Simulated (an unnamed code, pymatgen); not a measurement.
**LiCu2Se2: Debye–Waller damping**

Space group I4/mmm (no. 139), a = 3.6596 Å, c = 13.1407 Å.

| site | atom | x | y | z |
| --- | --- | --- | --- | --- |
| 4e | Se | 1/2 | 1/2 | 0.1271 |
| 4d | Cu | 1/2 | 0 | 1/4 |
| 2a | Li | 0 | 0 | 0 |

The structure is made up (other elements in a known structure type) and was relaxed with DFT (PBEsol) in that symmetry; it need not be stable.

These are simulated lines (pymatgen; kinematic powder X-ray diffraction, neutral independent atoms without anomalous dispersion, Lorentz-polarisation factor of an unpolarised beam without monochromator).

Radiation: Mo Kα (mean) X-rays, λ = 0.71073 Å; lines of intensity 1 or more, those present in all columns. Columns: (0) no thermal factor; (1) isotropic B of 0.23 Å² (Se), 0.35 Å² (Cu) and 0.55 Å² (Li); (2) isotropic B of 0.46 Å² (Se), 0.7 Å² (Cu) and 1.1 Å² (Li); (3) larger B, to be found. The cell is held.

| 2θ (°) | hkl | s² (Å⁻²) | I (0) | I (1) | I (2) | I (3) |
| --- | --- | --- | --- | --- | --- | --- |
| 6.20 | 002 | 0.0058 | 96.2 | 99.1 | 100.0 | 100.0 |
| 11.57 | 101 | 0.0201 | 56.2 | 57.7 | 57.9 | 57.4 |
| 14.54 | 103 | 0.0317 | 41.9 | 42.7 | 42.6 | 41.6 |
| 16.98 | 112 | 0.0431 | 36.6 | 36.8 | 36.1 | 34.2 |
| 18.68 | 006 | 0.0521 | 5.3 | 5.3 | 5.2 | 4.8 |
| 19.16 | 105 | 0.0549 | 16.3 | 16.4 | 16.2 | 15.5 |
| 20.14 | 114 | 0.0605 | 100.0 | 100.0 | 97.9 | 92.2 |
| 22.40 | 200 | 0.0747 | 39.4 | 39.1 | 37.9 | 35.0 |
| 23.26 | 202 | 0.0805 | 14.3 | 14.0 | 13.4 | 12.1 |
| 24.55 | 116 | 0.0895 | 15.7 | 15.2 | 14.5 | 12.9 |
| 24.57 | 107 | 0.0896 | 9.1 | 9.1 | 8.8 | 8.2 |
| 24.99 | 008 | 0.0927 | 14.1 | 13.8 | 13.3 | 12.0 |
| 25.28 | 211 | 0.0948 | 13.7 | 13.6 | 13.2 | 12.3 |
| 26.80 | 213 | 0.1064 | 15.3 | 15.0 | 14.4 | 13.1 |
| 29.32 | 206 | 0.1268 | 5.2 | 4.9 | 4.5 | 3.8 |
| 29.64 | 215 | 0.1295 | 9.2 | 8.9 | 8.5 | 7.5 |
| 30.38 | 109 | 0.1359 | 3.1 | 3.0 | 2.9 | 2.6 |
| 31.38 | 0 0 10 | 0.1448 | 1.7 | 1.6 | 1.5 | 1.2 |
| 31.88 | 220 | 0.1493 | 13.1 | 12.4 | 11.5 | 9.8 |
| 32.51 | 222 | 0.1551 | 4.7 | 4.4 | 4.0 | 3.3 |
| 33.48 | 217 | 0.1643 | 7.1 | 6.8 | 6.4 | 5.6 |
| 33.80 | 208 | 0.1673 | 21.3 | 20.0 | 18.4 | 15.3 |
| 34.02 | 301 | 0.1695 | 2.8 | 2.6 | 2.5 | 2.2 |

**Question.** What mean B follows from the first and last columns?

ln(I/I₀) falls as −2B s², with s = sin θ/λ. The slope over the lines that keep I > 1.5 is -2.04 Å², so B ≈ 1.02 Å². The last column used isotropic B of 0.92 Å² (Se), 1.4 Å² (Cu) and 2.2 Å² (Li); the stronger scatterers weigh most. In terms of ⟨u²⟩ = B/8π², that is 0.0129 Å².

Wall times in the study that this comes from, which may hold more runs than are used here (LiCu2Se2), all on 4 threads of Arm Neoverse V1, shared host:

| program | run | level | atoms | k-mesh | cutoff | runs | wall time |
| --- | --- | --- | --- | --- | --- | --- | --- |
| pymatgen | X-ray powder pattern | – | – | – | – | 4 | 1.3 to 1.4 s each |
| unnamed code | cell relaxation | PBEsol, spin-polarised | 5 | 10×10×10 | 420 eV | 1 | 93 s |

[A formula made up here can match a known compound.]
